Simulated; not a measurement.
Computed results, one entry a study.

```xyz
7
Lattice="7.319 0.000 0.000 0.000 7.319 0.000 0.000 0.000 4.916" Properties=species:S:1:pos:R:3 pbc="T T T" subject="Tl2RuS4: relaxing a made-up structure" method="DFT, r2SCAN, plane-wave PAW, files of the set soft_1, scalar-relativistic, no spin, cell and ions relaxed at zero pressure; PAW set soft_1 (and 1 further level or step)" program="unnamed code" settings_of_one_run="cutoff 500 eV, 5×5×5 k-mesh, Fermi-Dirac occupations, smearing width 0.05 eV, PAW set soft 1" cost="2 runs, 81 s in all on 4 threads of INTEL XEON PLATINUM 8581C at 2.10GHz (Emerald Rapids), shared host (the runs of this entry)" notes="Bands cross the Fermi level, so it is a metal or semimetal at this level. Spin-orbit coupling is left out, which can matter for elements this heavy. The runs have no spin, and magnetism wasn’t tested." space_group_relaxed="P-42m" conventional_cell="a = 7.319, b = 7.319, c = 4.916 Å; α = 90.0°, β = 90.0°, γ = 90.0°" volume_per_atom="37.62 Å³ (guess 27.82)"
Tl    3.660    0.000    0.000
Tl    0.000    3.660    0.000
Ru    0.000    0.000    0.000
S     5.998    1.321    1.099
S     1.321    1.321    3.817
S     5.998    5.998    3.817
S     1.321    5.998    1.099
```

```xyz
6
Lattice="-3.348 3.348 2.694 3.348 -3.348 2.694 3.348 3.348 -2.694" Properties=species:S:1:pos:R:3 pbc="T T T" subject="Hf4MgRu, from a guessed structure to a relaxed one" method="DFT, r2SCAN, plane-wave PAW, files of the set soft_1, scalar-relativistic, no spin, cell and ions relaxed at zero pressure; PAW set soft_1 (and 1 further level or step)" program="unnamed code" settings_of_one_run="cutoff 500 eV, 6×6×6 k-mesh, Fermi-Dirac occupations, smearing width 0.05 eV, PAW set soft 1" cost="2 runs, 80 s in all on 4 threads of INTEL XEON PLATINUM 8581C at 2.10GHz (Emerald Rapids), shared host (the runs of this entry)" notes="Bands cross the Fermi level, so it is a metal or semimetal at this level. Spin-orbit coupling is left out, which can matter for elements this heavy. The runs have no spin, and magnetism wasn’t tested." space_group_relaxed="I422" conventional_cell="a = 6.697, b = 6.697, c = 5.389 Å; α = 90.0°, β = 90.0°, γ = 90.0°" volume_per_atom="20.14 Å³ (guess 20.43)"
Hf   -1.073    4.422    1.347
Hf    1.073    2.275    1.347
Hf    2.275   -1.073    1.347
Hf    4.422    1.073    1.347
Ru    0.000    0.000    0.000
Mg    0.000    0.000    2.694
```

[Logs are printed without paths, hosts, clocks, repeated set-up lines and the standing remarks that a program may print on its own settings, such as how far it seeks lower states.]

[Hosts, paths, dates, database ids (printed as entryN), source tags and the programs' standing remarks are cut or masked in the printed files.]
